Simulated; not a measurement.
Entries from a set of simulations; values are calculated unless marked as measured.

### How much does Zn in Cu(111), 2x2 scatter?

The cell holds 44 atoms: 43 Cu and 1 Zn. Cell: a = 5.112 Å, b = 5.112 Å, c = 23.005 Å, α = 86.8°, β = 93.2°, γ = 120.0°. It derives from Cu. Regions: lead, 24 atoms (24 Cu); scattering region, 20 atoms (19 Cu and 1 Zn). The structure is stacked along c, and the current runs across the ab planes.

| Quantity | Value |
| --- | --- |
| method | plane-wave DFT, PBE, PAW files; ballistic transport by layer matching (Landauer), zero bias; PAW set soft_1 (and 1 further level or step) |
| program | unnamed code |
| settings of one run | cutoff 420 eV, 5×5×1 k-mesh, Fermi-Dirac occupations, smearing width 0.1 eV, face Cu(111), defect Zn, site substitutional, lateral cell 2x2, PAW set soft 1 |
| cost | 1 run, 4.2 min in all on 4 threads of Intel Xeon Platinum 8259CL at 2.50GHz (Skylake/Cascade Lake), shared host (the runs of this entry) |
| notes | This run has no spin polarisation although its electron count is odd. |
| share of channels that pass, rigid | 0.973 |
| area resistance, rigid | 0.0261 fΩ m² |
| resistivity per at.% from the area resistance, times 3/4, rigid | 0.376 µΩ cm |

The plane of defects adds 0.026 fΩ m². Scaled to one atomic per cent that is 0.50 µΩ cm as it stands and 0.38 with the factor 3/4 for isotropic scattering on a spherical Fermi surface. These are rough estimates of the dilute value, not bounds. One Zn in each 2x2 cell reflects 2.7 % of the lead's channels.

[Hosts, paths, dates, database ids (printed as entryN), source tags and the programs' standing remarks are cut or masked in the printed files.]
